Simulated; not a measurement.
# OsO2 (1T sheet): how robust is the cRPA U?

What does U in OsO2 (1T sheet) depend on besides the window?

Calculated with an electronic-structure code; constrained RPA on PBEsol, plane waves, PAW.

Report form: the programs' logs are mostly left out.

**1. The starting structure**

The cell holds 3 atoms: 1 Os and 2 O. Cell: a = 2.736 Å, b = 2.736 Å, c = 28.793 Å, α = 90.0°, β = 90.0°, γ = 120.0°. Vacuum lies along c.

The structure was relaxed with PBEsol. The structure was generated from a model, not taken from a measurement. The runs that relaxed it are not among those shown. The program's search for lower electronic states was switched off, so nothing shows that the state found is the lowest. Spin-orbit coupling is left out unless a step names it. The default PAW set here is soft_2. Its files were made with PBE. The Coulomb interaction is cut off across the vacuum.

**2. Base: Os t2g + anion p, bands v8 to c1, 6×6×1 mesh, medium accuracy**

Constrained RPA screens the interaction with every transition except those inside the target bands, which a later many-body model would treat itself.

File input.yaml:

```yaml
crystal:
  lattice:
    - [1.93463396, -1.93463396, 0.0]
    - [-1.93463396, 0.0, -1.93463396]
    - [16.6235821, 16.6235821, -16.6235821]
  atoms:
    - { symbol: Os, position: [0.0, 0.0, 0.3211981356] }
    - { symbol: O, position: [0.3333333333, 0.6666666667, 0.3660963598] }
    - { symbol: O, position: [0.6666666667, 0.3333333333, 0.2762999114] }
  periodic: [true, true, false]
kpoints:
  mp_grid: { grid: [12, 12, 1] }
hamiltonian:
  xc: pbesol
scf:
  occupations: { method: gaussian, width: 0.08 }
  n_extra_bands: 19
  max_iter: 150
  lower_state_search: "off"
output:
  crpa:
    kmesh: [6, 6, 1]
    target_bands: [v8, c1]
    projections:
      - { species: Os, l: d, shell: 5, orbitals: [dxz, dyz, dxy] }
      - { species: O, l: p, shell: 2 }
  local_orbitals:
    kmesh: [12, 12, 1]
    orbitals:
      - { species: Os, l: d, shell: 5, orbitals: [dxz, dyz, dxy] }
      - { species: O, l: p, shell: 2 }
    window: { bands: [v8, c1] }
    seedname: lo
```

The run is started by

```console
$ dft run input.yaml --threads 4 --pin off --max-ram 14745MiB --backend cpu --events-out ev --progress --plain --runs-dir out
```

Wall time 2.6 min (4 threads of Arm Neoverse V1, shared host); peak memory 1.4 GiB.

This step gave:

| Property | Result |
| --- | --- |
| U | 5.374 eV |
| U prime (inter-orbital) | 4.397 eV |
| J | 0.4683 eV |
| bare V | 15.00 eV |
| bare J | 0.6461 eV |
| stated bound on U | 0.009934 eV |
| U over bare V | 0.3583 |
| electrons in the window | 16.00 |
| head of the constrained inverse dielectric matrix | 0.6924 |
| least eigenvalue of the projection's overlap | 0.4845 |
| target functions | 9 |
| bands in the sums | 30 |
| r.m.s. miss of the model bands | 4.50e-4 eV |
| width of the target bands | 10.76 eV |
| weight of the projected orbitals in the window | 0.9492 |

On the Os t2g shell, screening brings the on-site interaction from 15.0 eV down to U = 5.37 eV.

**3. Changed: 9×9×1 mesh**

input.yaml: that of step 2 with these lines changed.

```diff
@@ -21,3 +21,3 @@
   crpa:
-    kmesh: [6, 6, 1]
+    kmesh: [9, 9, 1]
     target_bands: [v8, c1]
@@ -26,8 +26 @@
       - { species: O, l: p, shell: 2 }
-  local_orbitals:
-    kmesh: [12, 12, 1]
-    orbitals:
-      - { species: Os, l: d, shell: 5, orbitals: [dxz, dyz, dxy] }
-      - { species: O, l: p, shell: 2 }
-    window: { bands: [v8, c1] }
-    seedname: lo
```

Elapsed: 11 min, on 4 threads; peak memory 1.5 GiB; 43 min of CPU time.

This step gave:

| Property | Result |
| --- | --- |
| U | 5.403 eV |
| U prime (inter-orbital) | 4.425 eV |
| J | 0.4685 eV |
| bare V | 14.98 eV |
| bare J | 0.6459 eV |
| stated bound on U | 0.009737 eV |
| U over bare V | 0.3606 |
| electrons in the window | 16.00 |
| head of the constrained inverse dielectric matrix | 0.7092 |
| least eigenvalue of the projection's overlap | 0.4845 |
| target functions | 9 |
| bands in the sums | 30 |
| width of the target bands | 10.76 eV |
| weight of the projected orbitals in the window | 0.9492 |

On the Os t2g shell, screening brings the on-site interaction from 15.0 eV down to U = 5.40 eV.

**4. Changed: accuracy high**

input.yaml: that of step 3 with these lines changed.

```diff
@@ -21,3 +21,3 @@
   crpa:
-    kmesh: [9, 9, 1]
+    kmesh: [6, 6, 1]
     target_bands: [v8, c1]
@@ -26 +26,2 @@
       - { species: O, l: p, shell: 2 }
+    accuracy: high
```

Elapsed: 4.4 min, on 4 threads; peak memory 1.5 GiB.

Numbers from this step:

```
U                                                 : 5.375 eV
U prime (inter-orbital)                           : 4.397 eV
J                                                 : 0.4683 eV
bare V                                            : 15.00 eV
bare J                                            : 0.6461 eV
stated bound on U                                 : 0.001114 eV
U over bare V                                     : 0.3584
electrons in the window                           : 16.00
head of the constrained inverse dielectric matrix : 0.6924
least eigenvalue of the projection's overlap      : 0.4845
target functions                                  : 9
bands in the sums                                 : 30
width of the target bands                         : 10.76 eV
weight of the projected orbitals in the window    : 0.9492
```

On the Os t2g shell, screening brings the on-site interaction from 15.0 eV down to U = 5.37 eV.

**5. Changed: smooth pair densities**

input.yaml: that of step 4 with these lines changed.

```diff
@@ -26,2 +26,2 @@
       - { species: O, l: p, shell: 2 }
-    accuracy: high
+    pair_densities: pseudo
```

The job ended after 2.4 min (4 threads; peak memory 1.3 GiB).

This step gave:

```
U                                                 : 5.407 eV
U prime (inter-orbital)                           : 4.397 eV
J                                                 : 0.4837 eV
bare V                                            : 15.00 eV
bare J                                            : 0.6461 eV
stated bound on U                                 : 0.004073 eV
U over bare V                                     : 0.3605
electrons in the window                           : 16.00
head of the constrained inverse dielectric matrix : 0.6928
least eigenvalue of the projection's overlap      : 0.4845
target functions                                  : 9
bands in the sums                                 : 30
width of the target bands                         : 10.76 eV
weight of the projected orbitals in the window    : 0.9492
```

On the Os t2g shell, screening brings the on-site interaction from 15.0 eV down to U = 5.41 eV.

**6. Changed: strain -1.5%**

The cell differs from the one that the last finished run ended in (a 2.736 → 2.695 Å, b 2.736 → 2.695 Å).

input.yaml: that of step 5 with these lines changed.

```diff
@@ -2,4 +2,4 @@
   lattice:
-    - [1.93463396, -1.93463396, 0.0]
-    - [-1.93463396, 0.0, -1.93463396]
+    - [1.9056144506, -1.9056144506, 0.0]
+    - [-1.9056144506, 0.0, -1.9056144506]
     - [16.6235821, 16.6235821, -16.6235821]
@@ -26,2 +26,8 @@
       - { species: O, l: p, shell: 2 }
-    pair_densities: pseudo
+  local_orbitals:
+    kmesh: [12, 12, 1]
+    orbitals:
+      - { species: Os, l: d, shell: 5, orbitals: [dxz, dyz, dxy] }
+      - { species: O, l: p, shell: 2 }
+    window: { bands: [v8, c1] }
+    seedname: lo
```

It took 2.6 min on 4 threads; peak memory 1.4 GiB; 10 min of CPU time.

This step gave:

```
U                                                 : 5.411 eV
U prime (inter-orbital)                           : 4.432 eV
J                                                 : 0.4690 eV
bare V                                            : 15.01 eV
bare J                                            : 0.6467 eV
stated bound on U                                 : 0.009974 eV
U over bare V                                     : 0.3605
electrons in the window                           : 16.00
head of the constrained inverse dielectric matrix : 0.6924
least eigenvalue of the projection's overlap      : 0.4831
target functions                                  : 9
bands in the sums                                 : 30
r.m.s. miss of the model bands                    : 5.81e-4 eV
width of the target bands                         : 11.29 eV
weight of the projected orbitals in the window    : 0.9480
```

On the Os t2g shell, screening brings the on-site interaction from 15.0 eV down to U = 5.41 eV.

**7. Changed: potentials**

This step: constrained RPA on PBEsol, plane waves, norm-conserving pseudopotentials.

input.yaml: that of step 6 with these lines changed.

```diff
@@ -2,4 +2,4 @@
   lattice:
-    - [1.9056144506, -1.9056144506, 0.0]
-    - [-1.9056144506, 0.0, -1.9056144506]
+    - [1.93463396, -1.93463396, 0.0]
+    - [-1.93463396, 0.0, -1.93463396]
     - [16.6235821, 16.6235821, -16.6235821]
@@ -14,2 +14,3 @@
   xc: pbesol
+  pseudopotentials: { kind: nc }
 scf:
@@ -26,8 +27 @@
       - { species: O, l: p, shell: 2 }
-  local_orbitals:
-    kmesh: [12, 12, 1]
-    orbitals:
-      - { species: Os, l: d, shell: 5, orbitals: [dxz, dyz, dxy] }
-      - { species: O, l: p, shell: 2 }
-    window: { bands: [v8, c1] }
-    seedname: lo
```

Run time: 11 min. Hardware: 4 threads; peak memory 4.4 GiB.

This step gave:

* U: 5.363 eV
* U prime (inter-orbital): 4.387 eV
* J: 0.4669 eV
* bare V: 15.00 eV
* bare J: 0.6460 eV
* stated bound on U: 0.01394 eV
* U over bare V: 0.3576
* electrons in the window: 16.00
* head of the constrained inverse dielectric matrix: 0.6920
* least eigenvalue of the projection's overlap: 0.4827
* target functions: 9
* bands in the sums: 30
* width of the target bands: 10.74 eV
* weight of the projected orbitals in the window: 0.9474

On the Os t2g shell, screening brings the on-site interaction from 15.0 eV down to U = 5.36 eV.

**8. Side by side**

Times are wall times on 4 threads of Arm Neoverse V1, shared host, good to a factor of about two.

```tsv
run	bare V (eV)	U (eV)	J (eV)	bound on U (eV)	width (eV)	time
target window	15.00	5.374	0.468	0.0099	10.76	2.6 min
9×9×1 mesh	14.98	5.403	0.468	0.0097	10.76	11 min
accuracy high	15.00	5.375	0.468	0.0011	10.76	4.4 min
smooth pair densities	15.00	5.407	0.484	0.0041	10.76	2.4 min
strain -1.5%	15.01	5.411	0.469	0.0100	11.29	2.6 min
potentials	15.00	5.363	0.467	0.0139	10.74	11 min
```

**9. Summary of results**

```
target window         : U 5.37 eV, J 0.47 eV
9×9×1 mesh            : U 5.40 eV, J 0.47 eV
accuracy high         : U 5.37 eV, J 0.47 eV
smooth pair densities : U 5.41 eV, J 0.48 eV
strain -1.5%          : U 5.41 eV, J 0.47 eV
potentials            : U 5.36 eV, J 0.47 eV
```

What this shows: 9×9×1 mesh moves U by +0.03 eV at 4.1 times the time. Accuracy high moves U by +0.001 eV (within the solver's bounds, for the mean over orbitals). Smooth pair densities moves U by +0.03 eV. Strain -1.5% moves U by +0.04 eV. Potentials moves U by −0.01 eV (within the solver's bounds, for the mean over orbitals) at 4.1 times the time. The printed bound covers the solver alone, not the mesh. The parent state is non-magnetic and the interaction static (zero frequency); U depends on the window and the orbitals, so it belongs to this model alone. Spin-orbit coupling, which is strong for atoms this heavy, is left out. A window that holds the anion p bands defines a model with explicit ligands; its U belongs to that model and is not the U of DFT+U.

[Paths, hosts, dates, memory and timing lines, banners, echoed tables and standing remarks are left out of the program output.]

[Logs are printed without paths, hosts, clocks, repeated set-up lines and the standing remarks that a program may print on its own settings, such as how far it seeks lower states.]

[Runs of the session that timed out or met a known fault of the program may be left out.]

[Hosts, paths, dates, database ids (printed as entryN), source tags and the programs' standing remarks are cut or masked in the printed files.]
